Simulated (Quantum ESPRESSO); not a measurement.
# LaScSe3 (invented, perovskite type): deformation potentials from strained cells

Aim: how do the band edges of LaScSe3 (invented, perovskite type) move and split under small strains? The cell was relaxed beforehand at this level; its volume lies 17.2 % under that of the starting entry.

Calculated with Quantum ESPRESSO 7.5; DFT PBE, scalar-relativistic, plane waves, GBRV ultrasoft pseudopotentials.

**1. Set-up**

Symmetry: Pm-3m, No. 221, cubic system. The conventional cell has a = 5.117 Å, b = 5.117 Å, c = 5.117 Å, α = 90.00°, β = 90.00°, γ = 90.00°. Nearest to La lie 12 Se at 3.62 Å. Nearest to Sc lie 6 Se at 2.56 Å. Nearest to Se lie 2 Sc at 2.56 Å and 4 La at 3.62 Å. Farther neighbours and most contacts between anions are not listed.

**2. Ground state**

The self-consistent density of the unstrained cell, on which its band runs build.

File scf.in:

```
 &control
    calculation='scf',
    prefix='x',
    outdir='./tmp',
    pseudo_dir='./pseudo',
    tprnfor=.true.,
    tstress=.true.,
 /
 &system
    ibrav=0,
    nat=5,
    ntyp=3,
    ecutwfc=40.0,
    ecutrho=240.0,
    occupations='fixed',
    nbnd=22,
 /
 &electrons
    conv_thr=1.0d-12,
    mixing_beta=0.7,
    electron_maxstep=100,
 /
ATOMIC_SPECIES
 La    138.9055  La.upf
 Sc     44.9559  Sc.upf
 Se     78.9710  Se.upf
CELL_PARAMETERS angstrom
     5.116655053    0.000000000    0.000000000
     0.000000000    5.116655053    0.000000000
     0.000000000    0.000000000    5.116655053
ATOMIC_POSITIONS crystal
 La     0.000000000   0.000000000   0.000000000
 Sc     0.500000000   0.500000000   0.500000000
 Se     0.500000000   0.500000000   0.000000000
 Se     0.500000000   0.000000000   0.500000000
 Se     0.000000000   0.500000000   0.500000000
K_POINTS automatic
 6 6 6 0 0 0
```

Launch:

```sh
> OMP_NUM_THREADS=1 mpirun -n 4 pw.x -nk 4 -in scf.in > scf.out
```

Log:

```text
Program PWSCF v.7.5

     This program is part of the open-source Quantum ESPRESSO suite
     for quantum simulation of materials; please cite
         "P. Giannozzi et al., J. Phys.:Condens. Matter 21 395502 (2009);
         "P. Giannozzi et al., J. Phys.:Condens. Matter 29 465901 (2017);
         "P. Giannozzi et al., J. Chem. Phys. 152 154105 (2020);
     in publications or presentations arising from this work. More details at

     Message from routine setup:
[...]
Total force =     0.000000     Total SCF correction =     0.000000

     Computing stress (Cartesian axis) and pressure

     negative rho (up, down):  4.524E-02 0.000E+00
          total   stress  (Ry/bohr**3)                   (kbar)     P=       -0.38
[...]
0.00000000  -0.00000260   0.00000000            0.00       -0.38        0.00
   0.00000000   0.00000000  -0.00000260            0.00        0.00       -0.38

     Writing all to output data dir ./tmp/x.save/ :
     XML data file, charge density, pseudopotentials, collected wavefunctions

   JOB DONE.
[key lines of the parts left out:]
!    total energy              =    -328.25840087 Ry
convergence has been achieved in  39 iterations
```

Elapsed: 49 s, on 4 MPI ranks of Intel Xeon Platinum 8488C (Sapphire Rapids), shared host; peak memory 0.23 GiB; 3.3 min of CPU time.

This step gave:

| Quantity | Value |
| --- | --- |
| free energy | -4466.1831 eV |
| energy per atom | -893.2366 eV |
| volume per atom | 26.79 Å³ |
| pressure | -0.038 GPa |
| gap on the ground-state mesh | 0.7273 eV |

At this level the gap is 0.73 eV on the k-mesh of the self-consistent run, which can miss the band edges.

**3. Effective masses**

Central differences along 13 directions give the curvature at each extremum. Two step lengths are used, which the caption names.

File bands.in:

```
 &control
  verbosity = 'high'
    calculation='bands',
    prefix='x',
    outdir='./tmp',
    pseudo_dir='./pseudo',
 /
 &system
  nbnd = 31
    ibrav=0,
    nat=5,
    ntyp=3,
    ecutwfc=40.0,
    ecutrho=240.0,
    occupations='fixed',
 /
 &electrons
  diago_full_acc = .true.
  diago_thr_init = 1.0d-9
    conv_thr=1.0d-12,
    mixing_beta=0.7,
    electron_maxstep=100,
 /
ATOMIC_SPECIES
 La    138.9055  La.upf
 Sc     44.9559  Sc.upf
 Se     78.9710  Se.upf
CELL_PARAMETERS angstrom
     5.116655053    0.000000000    0.000000000
     0.000000000    5.116655053    0.000000000
     0.000000000    0.000000000    5.116655053
ATOMIC_POSITIONS crystal
 La     0.000000000   0.000000000   0.000000000
 Sc     0.500000000   0.500000000   0.500000000
 Se     0.500000000   0.500000000   0.000000000
 Se     0.500000000   0.000000000   0.500000000
 Se     0.000000000   0.500000000   0.500000000
K_POINTS crystal
 159
   0.000000000  0.000000000  0.000000000 1
   0.006514728  0.000000000  0.000000000 1
   0.000000000  0.006514728  0.000000000 1
   0.000000000  0.000000000  0.006514728 1
   0.004606608  0.004606608  0.000000000 1
   0.004606608 -0.004606608  0.000000000 1
   0.004606608  0.000000000  0.004606608 1
   0.004606608  0.000000000 -0.004606608 1
      [... 151 more points cut here ...]
```

Launch:

```sh
> OMP_NUM_THREADS=1 mpirun -n 4 pw.x -nk 4 -in bands.in > bands.out
```

Log:

```text
[banner, memory and clock lines left out]
Program PWSCF v.7.5

     Atomic positions and unit cell read from directory:
     ./tmp/x.save/

     Message from routine setup:
     using ibrav=0 with symmetry is DISCOURAGED, use correct ibrav instead

     G-vector sticks info

     bravais-lattice index     =            0
     lattice parameter (alat)  =       9.6691  a.u.
     unit-cell volume          =     903.9721 (a.u.)^3
     number of atoms/cell      =            5
     number of atomic types    =            3
     number of electrons       =        40.00
[...]
8.8464   9.0933   9.1638   9.1638   9.1638   9.3055   9.3055

          k = 0.0000 0.0000 0.0065 (  3887 PWs)   bands (ev):

[...]
8.8464   9.0933   9.1638   9.1638   9.1638   9.3055   9.3056

     [... levels at further points cut ...]
          k = 0.0141-0.0141-0.0141 (  3887 PWs)   bands (ev):

[...]
-5.0737  -3.8128  -3.8128   4.5335   4.5409   4.5409   6.6785   6.6785
     6.6950   7.8701   7.8865   7.8865   8.7578   8.7594   8.7594   8.8518
     8.8518   9.0939   9.1633   9.1644   9.1644   9.3053   9.3118

     XML data file, pseudopotentials, collected wavefunctions
```

It took 84 s on 4 MPI ranks; peak memory 0.19 GiB.

This step gave:

| Item | Value |
| --- | --- |
| gap | 0.7274 eV |
| least direct gap at the extrema | 0.8561 eV |

Principal masses from central differences at 0.008 and 0.03 1/Å; none where several bands meet, where no mass tensor could be fitted or where the gap at the point is too small for a parabola; 0.04 and 0.08 1/Å away from Γ, extrapolated to zero step, since the plane-wave count jumps with k. Band extrema:

```csv
band,point,k1,k2,k3,valleys in the zone,degeneracy,E - E_VBM (eV),direct gap there (eV),m1 (m_e),m2 (m_e),m3 (m_e),DOS mass of one valley (m_e),conductivity mass (m_e),non-parabolicity (1/eV)
conduction,Γ,0,0,0,1,3,0.7274,0.8561,-,-,-,-,-,-
valence,R,0.5,0.5,0.5,1,3,0,1.044,-,-,-,-,-,-
valence,Γ,0,0,0,1,3,-0.1287,0.8561,-,-,-,-,-,-
```

The refined gap is 0.727 eV, within a few meV of the value on the ground-state mesh. The valence top is threefold here, which spin–orbit coupling would split.

**4. Ground state of the strained cell: uniform, +1 %**

Uniform scaling of the cell gives the volume potentials and the stiffness against it.

The cell differs from the one that the last finished run ended in (a 5.117 → 5.168 Å, b 5.117 → 5.168 Å, c 5.117 → 5.168 Å).

scf.in: that of step 2 with these lines changed.

```diff
@@ -18,3 +18,3 @@
  &electrons
-    conv_thr=1.0d-12,
+    conv_thr=1.0d-10,
     mixing_beta=0.7,
@@ -27,5 +27,5 @@
 CELL_PARAMETERS angstrom
-     5.116655053    0.000000000    0.000000000
-     0.000000000    5.116655053    0.000000000
-     0.000000000    0.000000000    5.116655053
+     5.167821604    0.000000000    0.000000000
+     0.000000000    5.167821604    0.000000000
+     0.000000000    0.000000000    5.167821604
 ATOMIC_POSITIONS crystal
@@ -37,2 +37,2 @@
 K_POINTS automatic
- 6 6 6 0 0 0
+ 4 4 4 0 0 0
```

Launch:

```sh
> OMP_NUM_THREADS=1 mpirun -n 4 pw.x -nk 4 -in scf.in > scf.out
```

Log:

```text
[banner, memory and clock lines left out]
Program PWSCF v.7.5

     Message from routine setup:
     using ibrav=0 with symmetry is DISCOURAGED, use correct ibrav instead

     G-vector sticks info

     bravais-lattice index     =            0
     lattice parameter (alat)  =       9.7658  a.u.
     unit-cell volume          =     931.3633 (a.u.)^3
     number of atoms/cell      =            5
     number of atomic types    =            3
     number of electrons       =        40.00
[...]
atom    5 type  3   force =     0.00000000    0.00000000    0.00000000

     Total force =     0.000000     Total SCF correction =     0.000000

     Computing stress (Cartesian axis) and pressure

     negative rho (up, down):  4.417E-02 0.000E+00
          total   stress  (Ry/bohr**3)                   (kbar)     P=      -17.33
[...]
0.00000000  -0.00011784   0.00000000            0.00      -17.33        0.00
   0.00000000   0.00000000  -0.00011784            0.00        0.00      -17.33

     XML data file, charge density, pseudopotentials, collected wavefunctions
[key lines of the parts left out:]
!    total energy              =    -328.25573939 Ry
convergence has been achieved in  29 iterations
```

The job ended after 31 s (4 MPI ranks; peak memory 0.22 GiB; 2.1 min of CPU time).

A gap read on the k-mesh alone can miss the band edges.

**5. Strained cell: uniform, +1 %**

The levels at the band extrema in this cell.

File bands.in:

```
 &control
  verbosity = 'high'
    calculation='bands',
    prefix='x',
    outdir='./tmp',
    pseudo_dir='./pseudo',
 /
 &system
  nbnd = 29
    ibrav=0,
    nat=5,
    ntyp=3,
    ecutwfc=40.0,
    ecutrho=240.0,
    occupations='fixed',
 /
 &electrons
  diago_full_acc = .true.
  diago_thr_init = 1.0d-9
    conv_thr=1.0d-10,
    mixing_beta=0.7,
    electron_maxstep=100,
 /
ATOMIC_SPECIES
 La    138.9055  La.upf
 Sc     44.9559  Sc.upf
 Se     78.9710  Se.upf
CELL_PARAMETERS angstrom
     5.167821604    0.000000000    0.000000000
     0.000000000    5.167821604    0.000000000
     0.000000000    0.000000000    5.167821604
ATOMIC_POSITIONS crystal
 La     0.000000000   0.000000000   0.000000000
 Sc     0.500000000   0.500000000   0.500000000
 Se     0.500000000   0.500000000   0.000000000
 Se     0.500000000   0.000000000   0.500000000
 Se     0.000000000   0.500000000   0.500000000
K_POINTS crystal
 2
   0.000000000  0.000000000  0.000000000 1
   0.500000000  0.500000000  0.500000000 1
```

Launch:

```sh
> OMP_NUM_THREADS=1 mpirun -n 4 pw.x -nk 4 -in bands.in > bands.out
```

Log:

```text
[banner, memory and clock lines left out]
Program PWSCF v.7.5

     Atomic positions and unit cell read from directory:
     ./tmp/x.save/

     Message from routine setup:
     using ibrav=0 with symmetry is DISCOURAGED, use correct ibrav instead

     Message from routine divide_et_impera:
     suboptimal parallelization: some nodes have no k-points

     G-vector sticks info

     bravais-lattice index     =            0
     lattice parameter (alat)  =       9.7658  a.u.
     unit-cell volume          =     931.3633 (a.u.)^3
     number of atoms/cell      =            5
[...]
-41.6133 -26.4861 -20.2834 -20.2834 -20.2834  -9.9622  -9.9622  -9.9622
    -5.3028  -4.1067  -4.1067   4.2683   4.2683   4.2683   6.3908   6.3908
     6.3908   7.5068   7.5068   7.5068   8.4247   8.4247   8.4247   8.5091
     8.5091   8.6717   8.7360   8.7360   8.7360

          k = 0.5000 0.5000 0.5000 (  3912 PWs)   bands (ev):

   -41.6135 -26.4838 -20.2890 -20.2890 -20.2890  -9.9853  -9.9853  -9.9853
    -4.2616  -4.2616  -4.2616   2.7632   3.9813   3.9813   3.9813   5.1125
     5.1125   7.6597   7.6597   7.6597   8.6460   8.6460   8.6460   8.7132
     8.9298   8.9298   8.9298   9.4001   9.4001

     XML data file, pseudopotentials, collected wavefunctions
```

The job ended after 4.1 s (4 MPI ranks; peak memory 0.19 GiB).

From the highest filled level of the list; bands 1 to 20 are filled. Levels at the listed points:

```csv
k1,k2,k3,band 18 (eV),band 19 (eV),band 20 (eV),band 21 (eV),band 22 (eV),band 23 (eV)
0,0,0,-0.1529,-0.1529,-0.1529,0.765,0.765,0.765
0.5,0.5,0.5,0,0,0,0.9864,0.9864,0.9864
```

**6. Ground state of the strained cell: uniform, -1 %**

The opposite sign, so that central differences cancel the even orders.

The cell differs from the one that the last finished run ended in (a 5.168 → 5.065 Å, b 5.168 → 5.065 Å, c 5.168 → 5.065 Å).

scf.in: that of step 4 with these lines changed.

```diff
@@ -27,5 +27,5 @@
 CELL_PARAMETERS angstrom
-     5.167821604    0.000000000    0.000000000
-     0.000000000    5.167821604    0.000000000
-     0.000000000    0.000000000    5.167821604
+     5.065488502    0.000000000    0.000000000
+     0.000000000    5.065488502    0.000000000
+     0.000000000    0.000000000    5.065488502
 ATOMIC_POSITIONS crystal
```

Launch:

```sh
> OMP_NUM_THREADS=1 mpirun -n 4 pw.x -nk 4 -in scf.in > scf.out
```

Log:

```text
[banner, memory and clock lines left out]
Program PWSCF v.7.5

     Message from routine setup:
     using ibrav=0 with symmetry is DISCOURAGED, use correct ibrav instead

     G-vector sticks info

     bravais-lattice index     =            0
     lattice parameter (alat)  =       9.5724  a.u.
     unit-cell volume          =     877.1232 (a.u.)^3
     number of atoms/cell      =            5
     number of atomic types    =            3
     number of electrons       =        40.00
[...]
atom    5 type  3   force =     0.00000000    0.00000000    0.00000000

     Total force =     0.000000     Total SCF correction =     0.000000

     Computing stress (Cartesian axis) and pressure

     negative rho (up, down):  4.499E-02 0.000E+00
          total   stress  (Ry/bohr**3)                   (kbar)     P=       20.35
[...]
0.00000000   0.00013836   0.00000000            0.00       20.35        0.00
   0.00000000   0.00000000   0.00013836            0.00        0.00       20.35

     XML data file, charge density, pseudopotentials, collected wavefunctions
[key lines of the parts left out:]
!    total energy              =    -328.25534667 Ry
convergence has been achieved in  53 iterations
```

Wall time 48 s (4 MPI ranks); peak memory 0.22 GiB.

The run ends at a pressure of 2.04 GPa.

**7. Strained cell: uniform, -1 %**

bands.in: that of step 5 with these lines changed.

```diff
@@ -28,5 +28,5 @@
 CELL_PARAMETERS angstrom
-     5.167821604    0.000000000    0.000000000
-     0.000000000    5.167821604    0.000000000
-     0.000000000    0.000000000    5.167821604
+     5.065488502    0.000000000    0.000000000
+     0.000000000    5.065488502    0.000000000
+     0.000000000    0.000000000    5.065488502
 ATOMIC_POSITIONS crystal
```

Launch:

```sh
> OMP_NUM_THREADS=1 mpirun -n 4 pw.x -nk 4 -in bands.in > bands.out
```

Log:

```text
[banner, memory and clock lines left out]
Program PWSCF v.7.5

     Atomic positions and unit cell read from directory:
     ./tmp/x.save/

     Message from routine setup:
     using ibrav=0 with symmetry is DISCOURAGED, use correct ibrav instead

     Message from routine divide_et_impera:
     suboptimal parallelization: some nodes have no k-points

     G-vector sticks info

     bravais-lattice index     =            0
     lattice parameter (alat)  =       9.5724  a.u.
     unit-cell volume          =     877.1232 (a.u.)^3
     number of atoms/cell      =            5
[...]
-40.6662 -25.6000 -19.3746 -19.3746 -19.3746  -9.0950  -9.0950  -9.0950
    -4.8338  -3.4998  -3.4998   4.8254   4.8254   4.8254   7.0134   7.0134
     7.0134   8.3040   8.3040   8.3040   9.0748   9.0748   9.0748   9.1942
     9.1942   9.5470   9.6246   9.6246   9.6246

          k = 0.5000 0.5000 0.5000 (  3840 PWs)   bands (ev):

   -40.6664 -25.5967 -19.3827 -19.3827 -19.3827  -9.1263  -9.1263  -9.1263
    -3.6526  -3.6526  -3.6526   3.2774   4.4592   4.4592   4.4592   5.7055
     5.7055   8.4079   8.4079   8.4079   9.5174   9.5174   9.5174   9.5979
     9.8377   9.8377   9.8377  10.2349  10.2349

     XML data file, pseudopotentials, collected wavefunctions
```

Elapsed: 4.2 s, on 4 MPI ranks; peak memory 0.18 GiB.

From the highest filled level of the list; bands 1 to 20 are filled. Levels at the listed points:

```csv
k1,k2,k3,band 18 (eV),band 19 (eV),band 20 (eV),band 21 (eV),band 22 (eV),band 23 (eV)
0,0,0,-0.1039,-0.1039,-0.1039,0.6669,0.6669,0.6669
0.5,0.5,0.5,0,0,0,1.109,1.109,1.109
```

**8. Ground state of the strained cell: along z, +1 %**

A stretch along z lowers the symmetry: it can split degenerate edges and shift valleys on the z axis against those on x and y.

The cell differs from the one that the last finished run ended in (a 5.065 → 5.117 Å, b 5.065 → 5.117 Å, c 5.065 → 5.168 Å).

scf.in: that of step 6 with these lines changed.

```diff
@@ -27,5 +27,5 @@
 CELL_PARAMETERS angstrom
-     5.065488502    0.000000000    0.000000000
-     0.000000000    5.065488502    0.000000000
-     0.000000000    0.000000000    5.065488502
+     5.116655053    0.000000000    0.000000000
+     0.000000000    5.116655053    0.000000000
+     0.000000000    0.000000000    5.167821604
 ATOMIC_POSITIONS crystal
```

Launch:

```sh
> OMP_NUM_THREADS=1 mpirun -n 4 pw.x -nk 4 -in scf.in > scf.out
```

Log:

```text
[banner, memory and clock lines left out]
Program PWSCF v.7.5

     Message from routine setup:
     using ibrav=0 with symmetry is DISCOURAGED, use correct ibrav instead

     G-vector sticks info

     bravais-lattice index     =            0
     lattice parameter (alat)  =       9.6691  a.u.
     unit-cell volume          =     913.0118 (a.u.)^3
     number of atoms/cell      =            5
     number of atomic types    =            3
     number of electrons       =        40.00
[...]
atom    5 type  3   force =     0.00000000    0.00000000    0.00000000

     Total force =     0.000000     Total SCF correction =     0.000000

     Computing stress (Cartesian axis) and pressure

     negative rho (up, down):  4.478E-02 0.000E+00
          total   stress  (Ry/bohr**3)                   (kbar)     P=       -5.76
[...]
0.00000000  -0.00001836   0.00000000            0.00       -2.70        0.00
   0.00000000   0.00000000  -0.00008080            0.00        0.00      -11.89

     XML data file, charge density, pseudopotentials, collected wavefunctions
[key lines of the parts left out:]
!    total energy              =    -328.25694317 Ry
convergence has been achieved in  34 iterations
```

The job ended after 45 s (4 MPI ranks; peak memory 0.23 GiB; 3 min of CPU time).

The run ends at a pressure of -0.58 GPa.

**9. Strained cell: along z, +1 %**

bands.in: that of step 7 with these lines changed.

```diff
@@ -28,5 +28,5 @@
 CELL_PARAMETERS angstrom
-     5.065488502    0.000000000    0.000000000
-     0.000000000    5.065488502    0.000000000
-     0.000000000    0.000000000    5.065488502
+     5.116655053    0.000000000    0.000000000
+     0.000000000    5.116655053    0.000000000
+     0.000000000    0.000000000    5.167821604
 ATOMIC_POSITIONS crystal
```

Launch:

```sh
> OMP_NUM_THREADS=1 mpirun -n 4 pw.x -nk 4 -in bands.in > bands.out
```

Log:

```text
[banner, memory and clock lines left out]
Program PWSCF v.7.5

     Atomic positions and unit cell read from directory:
     ./tmp/x.save/

     Message from routine setup:
     using ibrav=0 with symmetry is DISCOURAGED, use correct ibrav instead

     Message from routine divide_et_impera:
     suboptimal parallelization: some nodes have no k-points

     G-vector sticks info

     bravais-lattice index     =            0
     lattice parameter (alat)  =       9.6691  a.u.
     unit-cell volume          =     913.0118 (a.u.)^3
     number of atoms/cell      =            5
[...]
-41.3023 -26.1972 -19.9849 -19.9849 -19.9841  -9.6793  -9.6793  -9.6787
    -5.1500  -3.9148  -3.9032   4.4176   4.4645   4.4645   6.5929   6.5929
     6.5938   7.7570   7.7702   7.7702   8.6323   8.6323   8.6505   8.7035
     8.7626   8.9562   9.0215   9.0261   9.0261

          k = 0.5000 0.5000 0.4950 (  3912 PWs)   bands (ev):

   -41.3025 -26.1946 -19.9916 -19.9916 -19.9898  -9.7061  -9.7061  -9.7017
    -4.0737  -4.0584  -4.0584   2.9297   4.1177   4.1454   4.1454   5.2919
     5.3194   7.8796   7.8796   7.9475   8.9277   8.9277   8.9324   9.0006
     9.2237   9.2247   9.2247   9.6646   9.6646

     XML data file, pseudopotentials, collected wavefunctions
```

Wall time 4.4 s (4 MPI ranks); peak memory 0.19 GiB.

From the highest filled level of the list; bands 1 to 20 are filled. Levels at the listed points:

```csv
k1,k2,k3,band 18 (eV),band 19 (eV),band 20 (eV),band 21 (eV),band 22 (eV),band 23 (eV)
0,0,0,-0.1905,-0.1773,-0.1773,0.6848,0.6848,0.703
0.5,0.5,0.5,-0.0679,-0.0679,0,0.9802,0.9802,0.9849
```

[end of part 1 of 2]

[Launcher and loader lines and one remark on files are left out of these logs.]

[Logs are printed without paths, hosts, clocks, repeated set-up lines and the standing remarks that a program may print on its own settings, such as how far it seeks lower states.]

[Hosts, paths, dates, database ids (printed as entryN), source tags and the programs' standing remarks are cut or masked in the printed files.]
